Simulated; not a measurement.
# Calculated records

```
Core levels in a random alloy: Al7Cd (Cd on 12 % of the Al sites, one arrangemen
1.0
    -4.10338    4.10338    4.10644
     4.10338   -4.10338    4.10644
     4.13299    4.13299   -4.10644
Al Cd
14 2
Direct
  0.00433 0.25302 0.75735
  0.01340 0.51340 0.50941
  0.00381 0.74619 0.25000
  0.24567 0.99698 0.74265
  0.99554 0.99554 0.99108
  0.25446 0.25446 0.50892
  0.24619 0.50381 0.25000
  0.49698 0.74567 0.74265
  0.23660 0.73660 0.99059
  0.49600 0.99600 0.50941
  0.75302 0.50433 0.75735
  0.49554 0.49554 0.99108
  0.75446 0.75446 0.50892
  0.75400 0.25400 0.99059
  0.49755 0.25245 0.25000
  0.75245 0.99755 0.25000
# method: DFT, PBE, plane-wave PAW, default files, scalar-relativistic
# program: unnamed code
# settings of one run: cutoff 420 eV, 6×6×6 k-mesh, Fermi-Dirac occupations, smearing width 0.08 eV, photon energies (21.2, 100, 1486.7, 9251.7) eV, gaussian fwhm 0.35 eV, lorentzian fwhm at zero 0.2 eV, lorentzian slope 0.08 eV per eV, sample temperature 300 K, light linear, analyser angle 54.7 deg from the beam (unpolarised) or the polarisation (linear), emission gaussian fwhm 0.3 eV, DOS method Gaussian, spectral half width 0.08 eV, supercell matrix ([3, -1, -1], [-1, 3, -1], [-1, -1, 3]), paw, PAW set soft 2
# cost: 3 runs, 4.4 min in all on 4 threads of Arm Neoverse V2, shared host (the runs of this entry)
# notes: Spin–orbit coupling is left out, which matters for the heavy atoms here.
# spread of the Al level over the listed sites: 0.05 eV
# spread of the Cd level over the listed sites: 0.00 eV
# strongest listed peak within 13 eV of the zero, at 1486.7 eV: 9.2 eV binding, mostly Cd 4d
# strongest listed peak within 13 eV of the zero, at 21.2 eV: 9.2 eV binding, mostly Cd 4d
# Cd 4d centre of the filled part: -9.04 eV (9.9 states an atom)
```

[Logs are printed without paths, hosts, clocks, repeated set-up lines and the standing remarks that a program may print on its own settings, such as how far it seeks lower states.]

[Hosts, paths, dates, database ids (printed as entryN), source tags and the programs' standing remarks are cut or masked in the printed files.]

[Maps of the electrostatic potential energy from the program leave out the sawtooth potential of an applied field or a dipole correction, so their vacuum need not be flat; work functions include it.]
